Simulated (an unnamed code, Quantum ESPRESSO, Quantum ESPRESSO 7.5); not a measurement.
**Cu(111), 3 layers, 2×2 cell, Se on a fcc site: simulated STM images**

What would a tunnelling microscope show on Cu(111), 3 layers, 2×2 cell, Se on a fcc site at either bias?

Program: Quantum ESPRESSO 7.5. Level of theory: plane-wave DFT, PBEsol, GBRV ultrasoft pseudopotentials (geometry and cross-check by the unnamed code with PAW datasets; geometry under PBE). Results are calculated unless marked as measured.

## Step 1: The starting structure

The cell holds 13 atoms: 12 Cu and 1 Se. Cell: a = 5.105 Å, b = 5.105 Å, c = 21.168 Å, α = 90.0°, β = 90.0°, γ = 60.0°. It derives from Cu. Vacuum lies along c.

## Step 2: Relaxation with the unnamed code

A relaxation in the unnamed code fixes the structure of this slab for the runs on it.

The input, input.yaml:

```yaml
crystal:
  lattice:
    - [5.1053109602, 0.0, 0.0]
    - [2.5526554801, 4.4213289857, 0.0]
    - [0.0, 0.0, 21.1684689435]
  atoms:
    - { symbol: Cu, position: [0.1666666666, 0.1666666666, 0.3543005411] }
    - { symbol: Cu, position: [0.1666666666, 0.6666666666, 0.3543005411] }
    - { symbol: Cu, position: [0.6666666666, 0.1666666666, 0.3543005411] }
    - { symbol: Cu, position: [0.6666666666, 0.6666666666, 0.3543005411] }
    - { symbol: Cu, position: [0.3333333334, 0.3333333334, 0.4527599279] }
    - { symbol: Cu, position: [0.3333333334, 0.8333333333, 0.4527599279] }
    - { symbol: Cu, position: [0.8333333334, 0.3333333334, 0.4527599279] }
    - { symbol: Cu, position: [0.8333333334, 0.8333333333, 0.4527599279] }
    - { symbol: Cu, position: [0.0, 0.0, 0.5512193147] }
    - { symbol: Cu, position: [0.0, 0.5, 0.5512193147] }
    - { symbol: Cu, position: [0.5, 0.0, 0.5512193147] }
    - { symbol: Cu, position: [0.5, 0.5, 0.5512193147] }
    - { symbol: Se, position: [0.1666666667, 0.1666666667, 0.6477831913] }
kpoints:
  mp_grid: { grid: [6, 6, 1] }
hamiltonian:
  xc: pbe
scf:
  occupations: { method: fermi_dirac, width: 0.05 }
  convergence: { dr2_threshold: 1.0e-08 }
relax:
  f_tol: 0.02
  constraints: [{ sites: [0, 1, 2, 3] }]
output:
  write_potential: true
  write_density: true
  volumetric_format: npy
```

On the command line:

```console
$ dft run input.yaml --threads 8 --pin off --max-ram 16384MiB --backend cpu --events-out ev --progress --plain --runs-dir out
```

Numbers of over 12 decimals in the logs are rounded to 6 here.

Output:

```text
Engine: dft, aarch64-unknown-linux-gnu
Pseudopotentials: kind: paw
Pseudopotential: Cu, paw, valence charge 19, recommended cutoff 420 eV (normal), Cu.paw
Pseudopotential: Se, paw, valence charge 16, recommended cutoff 420 eV (normal), Se.paw
Functional definition: PBE
  parameter kappa = 0.804
  parameter beta = 0.066725
  exchange = pbe_x(kappa = kappa, mu = beta*pi^2/3)
  correlation = pbe_c(beta = beta)
Crystal: 13 atoms, lattice volume = 477.820 Å³
Basis set: ecut = 420 eV, 9425 PW (Γ), exchange–correlation on 72×72×288 points (8 copies of the dense FFT grid, shifted against one another)
Bands: 147, of which v1, the nominal top of the filled ones, is band 122 counted from 1 (121 counted from 0)
Symmetry: 6 space group operations
Space group: P3m1 (ITA 156), of the structure as read, at distance tolerance 7.8e-5 Å
k-points: 7 of 36 (time reversal used)
Non-local potential: Cu, projectors of the file, l = 0: 3, l = 1: 2, l = 2: 3, l = 3: 1
Non-local potential: Se, projectors of the file, l = 0: 2, l = 1: 2, l = 2: 3, l = 3: 1
PAW form: soft (Blöchl's): semilocal exchange-correlation on the pseudo side does not see the compensation charge
PAW one-centre angular grid: Cu, 590 points (default); XC on 64 Gauss nodes
PAW one-centre angular grid: Se, 590 points (default); XC on 64 Gauss nodes
Initial density: superposition of atomic densities (neutral atoms: chi_scale 0, normalization atom), corrected by the library's trained network
Initial wavefunctions: pseudopotential atomic-orbital guess
Functional: x = pbe(κ = 0.804, μ = 0.219515), c = pbe(β = 0.066725)
SCF iter   1: F=—  HF=-84968.374720 eV  |F-HF|=—  |Δ(HF+E_count)|=         —  Δρ=2.33e-3  dr2=6.91e-2  ethr=1.77e-3  ⟨swp⟩=7.4  Hψ=4323  notcnv=0  defer=68
preconditioner: auto → LDOS  [metal: Δε(μ)=0.039 eV  Ē_g=8.214 eV  σ=0.050 eV  W_gap=0.18  n_scr=94 (ndim 8)  ℏωp=20.0 eV  f_vac=0.610  D(μ)=10.56/eV (n_scr^D=66)  β→1.0]
SCF iter   2: F=—  HF=-84968.395268 eV  |F-HF|=—  |Δ(HF+E_count)|=   2.05e-2  Δρ=2.57e-3  dr2=3.62e-2  ethr=2.83e-5  ⟨swp⟩=2.7  Hψ=2245  notcnv=0  defer=110
SCF iter   3: F=—  HF=-84968.391620 eV  |F-HF|=—  |Δ(HF+E_count)|=   3.65e-3  Δρ=1.72e-3  dr2=1.22e-2  ethr=1.49e-5  ⟨swp⟩=2.0  Hψ=1838  notcnv=0  defer=110
SCF iter   4: F=—  HF=-84968.390155 eV  |F-HF|=—  |Δ(HF+E_count)|=   1.46e-3  Δρ=5.78e-4  dr2=2.78e-3  ethr=5.01e-6  ⟨swp⟩=2.7  Hψ=1413  notcnv=0  defer=110
SCF iter   5: F=—  HF=-84968.390048 eV  |F-HF|=—  |Δ(HF+E_count)|=   1.08e-4  Δρ=4.38e-4  dr2=8.76e-4  ethr=1.14e-6  ⟨swp⟩=2.0  Hψ=1417  notcnv=0  defer=110
SCF iter   6: F=—  HF=-84968.389991 eV  |F-HF|=—  |Δ(HF+E_count)|=   5.69e-5  Δρ=1.04e-4  dr2=1.43e-4  ethr=3.59e-7  ⟨swp⟩=2.0  Hψ=1368  notcnv=0  defer=110
SCF iter   7: F=—  HF=-84968.390044 eV  |F-HF|=—  |Δ(HF+E_count)|=   5.36e-5  Δρ=1.00e-4  dr2=5.65e-5  ethr=5.85e-8  ⟨swp⟩=2.0  Hψ=1328  notcnv=0  defer=110
SCF iter   8: F=—  HF=-84968.390039 eV  |F-HF|=—  |Δ(HF+E_count)|=   5.22e-6  Δρ=6.54e-5  dr2=1.63e-5  ethr=2.31e-8  ⟨swp⟩=2.0  Hψ=1406  notcnv=0  defer=110
SCF iter   9: F=—  HF=-84968.390074 eV  |F-HF|=—  |Δ(HF+E_count)|=   3.45e-5  Δρ=1.36e-5  dr2=1.23e-6  ethr=6.66e-9  ⟨swp⟩=2.0  Hψ=1389  notcnv=0  defer=110
SCF iter  10: F=—  HF=-84968.390075 eV  |F-HF|=—  |Δ(HF+E_count)|=   1.46e-6  Δρ=1.60e-5  dr2=1.38e-6  ethr=5.06e-10  ⟨swp⟩=2.6  Hψ=1407  notcnv=0  defer=110
SCF iter  11: F=—  HF=-84968.390076 eV  |F-HF|=—  |Δ(HF+E_count)|=   3.67e-7  Δρ=6.26e-6  dr2=2.30e-7  ethr=5.06e-10  ⟨swp⟩=2.0  Hψ=1305  notcnv=0  defer=110
SCF iter  12: F=—  HF=-84968.390076 eV  |F-HF|=—  |Δ(HF+E_count)|=   1.12e-7  Δρ=2.20e-6  dr2=4.94e-8  ethr=9.45e-11  ⟨swp⟩=2.0  Hψ=1383  notcnv=0  defer=110
SCF iter  13: F=—  HF=-84968.390076 eV  |F-HF|=—  |Δ(HF+E_count)|=   6.81e-8  Δρ=1.78e-6  dr2=1.48e-8  ethr=2.02e-11  ⟨swp⟩=2.1  Hψ=1395  notcnv=0  defer=110
SCF iter  14: F=-84968.390076 eV  HF=-84968.390076 eV  |F-HF|=7.13e-9  |Δ(HF+E_count)|=   3.35e-8  Δρ=5.85e-7  dr2=2.66e-9  ethr=4.10e-12  ⟨swp⟩=9.1  Hψ=6534  notcnv=0
SCF 1 converged in 14 iterations: F = -84968.390076 eV  dr2 = 2.66e-9
  greatest PAW one-centre occupation: 1.000 electrons in one spin orbital (limit 2), on the Cu atom at site 11 (counted from 0), in its partial waves of l = 0
relax step   1: F+E_penalty+E_count = -84968.39007575 eV  Δ(F+E_penalty+E_count) = +0.000e0 eV  max|allowed force component| = 1.880e0 eV/Å  Δτ_max = 0.0000 Å  (14 SCF iters, accepted)
Initial density: handed on by an earlier stage of this run
Initial wavefunctions: those handed on with the density
iter 1 solved again at ethr=7.25e-5 eV; its pass at ethr=3.10e-3 eV (dr2=1.77e-1 eV) is discarded
SCF iter   1: F=—  HF=-84968.632711 eV  |F-HF|=—  |Δ(HF+E_count)|=         —  Δρ=3.45e-3  dr2=1.78e-1  ethr=7.25e-5  ⟨swp⟩=2.0  Hψ=3826  notcnv=0  defer=111
preconditioner: auto → LDOS  [metal: Δε(μ)=0.012 eV  Ē_g=8.393 eV  σ=0.050 eV  W_gap=0.06  n_scr=94 (ndim 8)  ℏωp=20.0 eV  f_vac=0.613  D(μ)=9.79/eV (n_scr^D=66)  β→1.0]
SCF iter   2: F=—  HF=-84968.624635 eV  |F-HF|=—  |Δ(HF+E_count)|=   8.08e-3  Δρ=2.31e-3  dr2=4.12e-2  ethr=7.25e-5  ⟨swp⟩=2.1  Hψ=1467  notcnv=0  defer=111
SCF iter   3: F=—  HF=-84968.630571 eV  |F-HF|=—  |Δ(HF+E_count)|=   5.94e-3  Δρ=4.54e-3  dr2=7.16e-2  ethr=1.69e-5  ⟨swp⟩=2.0  Hψ=1806  notcnv=0  defer=111
SCF iter   4: F=—  HF=-84968.618433 eV  |F-HF|=—  |Δ(HF+E_count)|=   1.21e-2  Δρ=6.01e-4  dr2=3.50e-3  ethr=1.69e-5  ⟨swp⟩=2.0  Hψ=1806  notcnv=0  defer=111
SCF iter   5: F=—  HF=-84968.618351 eV  |F-HF|=—  |Δ(HF+E_count)|=   8.21e-5  Δρ=5.48e-4  dr2=1.33e-3  ethr=1.43e-6  ⟨swp⟩=2.0  Hψ=1564  notcnv=0  defer=111
SCF iter   6: F=—  HF=-84968.618268 eV  |F-HF|=—  |Δ(HF+E_count)|=   8.25e-5  Δρ=1.64e-4  dr2=2.21e-4  ethr=5.47e-7  ⟨swp⟩=2.0  Hψ=1385  notcnv=0  defer=111
SCF iter   7: F=—  HF=-84968.618264 eV  |F-HF|=—  |Δ(HF+E_count)|=   4.24e-6  Δρ=8.58e-5  dr2=4.17e-5  ethr=9.04e-8  ⟨swp⟩=2.1  Hψ=1378  notcnv=0  defer=111
SCF iter   8: F=—  HF=-84968.618266 eV  |F-HF|=—  |Δ(HF+E_count)|=   1.68e-6  Δρ=5.21e-5  dr2=1.97e-5  ethr=1.71e-8  ⟨swp⟩=2.0  Hψ=1274  notcnv=0  defer=111
SCF iter   9: F=—  HF=-84968.618302 eV  |F-HF|=—  |Δ(HF+E_count)|=   3.63e-5  Δρ=1.99e-5  dr2=3.71e-6  ethr=8.06e-9  ⟨swp⟩=1.1  Hψ=1014  notcnv=0  defer=112
SCF iter  10: F=—  HF=-84968.618304 eV  |F-HF|=—  |Δ(HF+E_count)|=   1.83e-6  Δρ=9.21e-6  dr2=6.49e-7  ethr=1.52e-9  ⟨swp⟩=2.0  Hψ=1325  notcnv=0  defer=112
SCF iter  11: F=—  HF=-84968.618306 eV  |F-HF|=—  |Δ(HF+E_count)|=   1.64e-6  Δρ=5.42e-6  dr2=1.89e-7  ethr=2.66e-10  ⟨swp⟩=2.0  Hψ=1396  notcnv=0  defer=112
[...]
SCF iter   3: F=—  HF=-84968.649373 eV  |F-HF|=—  |Δ(HF+E_count)|=   4.76e-4  Δρ=1.48e-3  dr2=7.82e-3  ethr=1.82e-6  ⟨swp⟩=2.1  Hψ=1807  notcnv=0  defer=113
SCF iter   4: F=—  HF=-84968.648117 eV  |F-HF|=—  |Δ(HF+E_count)|=   1.26e-3  Δρ=2.36e-4  dr2=5.72e-4  ethr=1.82e-6  ⟨swp⟩=2.0  Hψ=1776  notcnv=0  defer=113
SCF iter   5: F=—  HF=-84968.648102 eV  |F-HF|=—  |Δ(HF+E_count)|=   1.53e-5  Δρ=2.32e-4  dr2=2.74e-4  ethr=2.35e-7  ⟨swp⟩=3.1  Hψ=1677  notcnv=0  defer=113
SCF iter   6: F=—  HF=-84968.648119 eV  |F-HF|=—  |Δ(HF+E_count)|=   1.79e-5  Δρ=6.83e-5  dr2=4.02e-5  ethr=1.12e-7  ⟨swp⟩=2.0  Hψ=1345  notcnv=0  defer=113
SCF iter   7: F=—  HF=-84968.648087 eV  |F-HF|=—  |Δ(HF+E_count)|=   3.25e-5  Δρ=2.52e-5  dr2=4.76e-6  ethr=1.65e-8  ⟨swp⟩=2.0  Hψ=1355  notcnv=0  defer=113
SCF iter   8: F=—  HF=-84968.648149 eV  |F-HF|=—  |Δ(HF+E_count)|=   6.19e-5  Δρ=1.88e-5  dr2=2.42e-6  ethr=1.95e-9  ⟨swp⟩=2.1  Hψ=1417  notcnv=0  defer=113
SCF iter   9: F=—  HF=-84968.648150 eV  |F-HF|=—  |Δ(HF+E_count)|=   7.65e-7  Δρ=7.16e-6  dr2=5.32e-7  ethr=9.93e-10  ⟨swp⟩=1.6  Hψ=938  notcnv=0  defer=113
SCF iter  10: F=—  HF=-84968.648150 eV  |F-HF|=—  |Δ(HF+E_count)|=   3.78e-7  Δρ=3.75e-6  dr2=1.18e-7  ethr=2.18e-10  ⟨swp⟩=2.0  Hψ=1317  notcnv=0  defer=113
SCF iter  11: F=—  HF=-84968.648150 eV  |F-HF|=—  |Δ(HF+E_count)|=   2.48e-7  Δρ=1.79e-6  dr2=2.57e-8  ethr=4.85e-11  ⟨swp⟩=2.1  Hψ=1307  notcnv=0  defer=113
SCF iter  12: F=-84968.648150 eV  HF=-84968.648150 eV  |F-HF|=2.61e-8  |Δ(HF+E_count)|=   7.79e-8  Δρ=1.29e-6  dr2=8.83e-9  ethr=4.10e-12  ⟨swp⟩=9.0  Hψ=6712  notcnv=0
SCF 3 converged in 12 iterations: F = -84968.648150 eV  dr2 = 8.83e-9
relax step   3: F+E_penalty+E_count = -84968.64815033 eV  Δ(F+E_penalty+E_count) = -2.984e-2 eV  max|allowed force component| = 1.524e-1 eV/Å  Δτ_max = 0.0609 Å  (12 SCF iters, accepted)
[...]
relax step   4: F+E_penalty+E_count = -84968.65139835 eV  Δ(F+E_penalty+E_count) = -3.248e-3 eV  max|allowed force component| = 3.187e-2 eV/Å  Δτ_max = 0.0148 Å  (10 SCF iters, accepted)
SCF iter   1: F=—  HF=-84968.651942 eV  |F-HF|=—  |Δ(HF+E_count)|=         —  Δρ=4.73e-4  dr2=6.73e-4  ethr=2.22e-6  ⟨swp⟩=3.4  Hψ=2384  notcnv=0  defer=113
preconditioner: auto → LDOS  [metal: Δε(μ)=0.016 eV  Ē_g=8.345 eV  σ=0.050 eV  W_gap=0.08  n_scr=94 (ndim 8)  ℏωp=20.0 eV  f_vac=0.615  D(μ)=9.73/eV (n_scr^D=66)  β→1.0]
SCF iter   2: F=—  HF=-84968.651766 eV  |F-HF|=—  |Δ(HF+E_count)|=   1.76e-4  Δρ=2.55e-4  dr2=2.02e-4  ethr=2.76e-7  ⟨swp⟩=2.0  Hψ=1982  notcnv=0  defer=113
SCF iter   3: F=—  HF=-84968.651761 eV  |F-HF|=—  |Δ(HF+E_count)|=   5.11e-6  Δρ=2.94e-4  dr2=2.53e-4  ethr=8.28e-8  ⟨swp⟩=2.6  Hψ=1807  notcnv=0  defer=113
SCF iter   4: F=—  HF=-84968.651734 eV  |F-HF|=—  |Δ(HF+E_count)|=   2.77e-5  Δρ=1.41e-4  dr2=6.21e-5  ethr=8.28e-8  ⟨swp⟩=2.0  Hψ=1330  notcnv=0  defer=113
SCF iter   5: F=—  HF=-84968.651748 eV  |F-HF|=—  |Δ(HF+E_count)|=   1.44e-5  Δρ=5.95e-5  dr2=1.11e-5  ethr=2.54e-8  ⟨swp⟩=2.0  Hψ=1600  notcnv=0  defer=113
SCF iter   6: F=—  HF=-84968.651720 eV  |F-HF|=—  |Δ(HF+E_count)|=   2.79e-5  Δρ=1.42e-5  dr2=8.70e-7  ethr=4.54e-9  ⟨swp⟩=2.0  Hψ=1355  notcnv=0  defer=113
SCF iter   7: F=—  HF=-84968.651721 eV  |F-HF|=—  |Δ(HF+E_count)|=   1.10e-6  Δρ=5.59e-6  dr2=1.09e-7  ethr=3.57e-10  ⟨swp⟩=2.0  Hψ=1574  notcnv=0  defer=113
SCF iter   8: F=—  HF=-84968.651722 eV  |F-HF|=—  |Δ(HF+E_count)|=   4.57e-7  Δρ=2.85e-6  dr2=2.72e-8  ethr=4.47e-11  ⟨swp⟩=2.0  Hψ=1396  notcnv=0  defer=113
SCF iter   9: F=-84968.651722 eV  HF=-84968.651722 eV  |F-HF|=2.60e-8  |Δ(HF+E_count)|=   6.80e-8  Δρ=9.96e-7  dr2=5.20e-9  ethr=4.10e-12  ⟨swp⟩=9.1  Hψ=6781  notcnv=0
SCF 5 converged in 9 iterations: F = -84968.651722 eV  dr2 = 5.20e-9
relax step   5: F+E_penalty+E_count = -84968.65172167 eV  Δ(F+E_penalty+E_count) = -3.233e-4 eV  max|allowed force component| = 5.576e-3 eV/Å  Δτ_max = 0.0112 Å  (9 SCF iters, accepted)
NSCF: frozen V_eff on 7 k-points
the band table was solved once a step of the walk had ended and its energy, with any forces and stress, was formed, with the checks that follow a solve (5324 applications of the Hamiltonian). They found nothing against the state; the energy, forces and stress were not computed again (output.eigenvalues in the input reference)
WARN: The output density's exchange-correlation potential varies sharply where the density is thin. Do not read a vacuum level from v_tot or v_xc, or from such a field of the output density. On a cell that repeats whose density bears no net charge and no dipole along the vacuum's axis use v_es (v_loc + v_h of the components); under efield.dipole_correction with no amplitude use v_es + v_field, which holds any externa [...]
SCF converged after 9 iterations
Free energy (F): -84968.651722 eV
Harris-Foulkes:  -84968.651722 eV  (|F-HF|=2.60e-8)
Internal energy: -84968.577942 eV  (E = F + TS)
E sigma→0 (E₀):  -84968.614832 eV
Entropy (-TS):   -0.073780 eV (-5.675 meV/atom)
Fermi energy:    2.197101 eV
--- Per-component energies (eV) ---
  E_band       = -8089.116573
  E_kinetic    = 3713.227563
  E_local      = -446798.726721  (includes V_loc(G=0)·N_el)
  E_nonlocal   = 4097.789496
  E_hartree    = 218801.250485
  E_xc         = -1171.459838
  E_vxc        = -1474.705663  (∫ρ·V_xc dr)
  E_paw        = -21879.918095  (= ΣΔE_a)
  E_vpaw       = -5229.210094  (= ΣTr[D̂ρ^β])
  E_aug_tail   = 0.002606  (compensation charges beyond the density's cutoff)
  E_ewald      = 158269.256561
  E_smearing   = -0.073780  (= −TS)
  E_closure    = -0.000000  (closes the sum)
  Σ components = -84968.651722   (vs F -84968.651722, Δ=0.00e0)
--- Forces (eV/Å), atoms counted from 1 ---
  atom   1  Cu     0.00000000    -0.00000000     0.09888952
  atom   2  Cu     0.01464626    -0.00845602    -0.03312428
  atom   3  Cu     0.00000000     0.01691204    -0.03312428
  atom   4  Cu    -0.01464626    -0.00845602    -0.03312428
  atom   5  Cu     0.00127913     0.00073851    -0.00099371
  atom   6  Cu    -0.00000000    -0.00147701    -0.00099371
  atom   7  Cu    -0.00127913     0.00073851    -0.00099371
  atom   8  Cu     0.00000000     0.00000000     0.00358996
  atom   9  Cu     0.00417082     0.00240803     0.00305428
  atom  10  Cu     0.00000000    -0.00481605     0.00305428
  atom  11  Cu    -0.00417082     0.00240803     0.00305428
  atom  12  Cu    -0.00000000     0.00000000    -0.00557556
  atom  13  Se     0.00000000     0.00000000    -0.00371157
  max |Σ_I F_I| component: 1.23e-6 eV/Å
--- Band table (eV; the first three rows and the last of 7) ---
  k-point 0: bands = [... 118 lower, 1.1335, 1.2278, 2.1550, 2.4040, 2.4040, 2.7725, 3.3488, 3.3488, ... 21 higher]
  k-point 1: bands = [... 118 lower, 1.2243, 1.2874, 1.7069, 2.2095, 2.2582, 2.5648, 3.0614, 3.3644, ... 21 higher]
  k-point 2: bands = [... 118 lower, 1.0230, 1.2599, 1.7614, 2.1529, 2.2088, 2.6480, 3.3473, 3.5770, ... 21 higher]
  k-point 6: bands = [... 118 lower, 0.6085, 0.6511, 1.3578, 1.6355, 2.1259, 3.6507, 3.6808, 4.5207, ... 21 higher]
--- Relaxed structure (5 steps of the walk, 5 accepted, 0 SCFs on fresh bases) ---
  F+E_penalty+E_count = -84968.65172167 eV   max|allowed force component| = 5.576e-3 eV/Å
  atoms:
    - { symbol: Cu, position: [0.166667, 0.166667, 0.354301] }
    - { symbol: Cu, position: [0.166667, 0.666667, 0.354301] }
    - { symbol: Cu, position: [0.666667, 0.166667, 0.354301] }
    - { symbol: Cu, position: [0.666667, 0.666667, 0.354301] }
    - { symbol: Cu, position: [0.333373, 0.333373, 0.452823] }
    - { symbol: Cu, position: [0.333373, 0.833253, 0.452823] }
    - { symbol: Cu, position: [0.833253, 0.333373, 0.452823] }
    - { symbol: Cu, position: [0.833333, 0.833333, 0.454388] }
    - { symbol: Cu, position: [-0.00455644, -0.00455644, 0.552385] }
    - { symbol: Cu, position: [-0.00455644, 0.509113, 0.552385] }
    - { symbol: Cu, position: [0.509113, -0.00455644, 0.552385] }
    - { symbol: Cu, position: [0.500000, 0.500000, 0.550959] }
    - { symbol: Se, position: [0.166667, 0.166667, 0.637114] }
```

Wall time 34 s (8 threads of Arm Neoverse V2, shared host); peak memory 2.5 GiB; 4.4 min of CPU time.

The steps of the relaxation:

| step | energy less that of the first step (eV) | largest force component (eV/Å) |
| --- | --- | --- |
| 1 | 0.0000 | 1.8796 |
| 2 | -0.2282 | 0.5526 |
| 3 | -0.2581 | 0.1524 |
| 4 | -0.2613 | 0.0319 |
| 5 | -0.2616 | 0.0056 |

The atoms that moved most (Å):

| atom | dx | dy | dz | length |
| --- | --- | --- | --- | --- |
| Se13 | 0.000 | 0.000 | -0.226 | 0.226 |
| Cu9 | -0.035 | -0.020 | 0.025 | 0.047 |
| Cu11 | 0.035 | -0.020 | 0.025 | 0.047 |
| Cu10 | 0.000 | 0.040 | 0.025 | 0.047 |
| Cu8 | 0.000 | 0.000 | 0.034 | 0.034 |
| Cu12 | 0.000 | 0.000 | -0.006 | 0.006 |

The relaxation lowers the energy by 20 meV an atom. Held were the atoms numbered 1, 2, 3 and 4; the forces quoted are those on the free ones.

Numbers from this step:

```
free energy             : -84968.6517 eV
energy at zero smearing : -84968.6148 eV
smearing term TS        : 0.07378 eV
Fermi energy            : 2.197 eV
symmetry operations     : 6
```

(Continued in part 2 of 4.)

[Logs are printed without paths, hosts, clocks, repeated set-up lines and the standing remarks that a program may print on its own settings, such as how far it seeks lower states.]

[Hosts, paths, dates, database ids (printed as entryN), source tags and the programs' standing remarks are cut or masked in the printed files.]

[Maps of the electrostatic potential energy from the unnamed code leave out the sawtooth potential of an applied field or a dipole correction, so their vacuum need not be flat; planar profiles and work functions include it.]
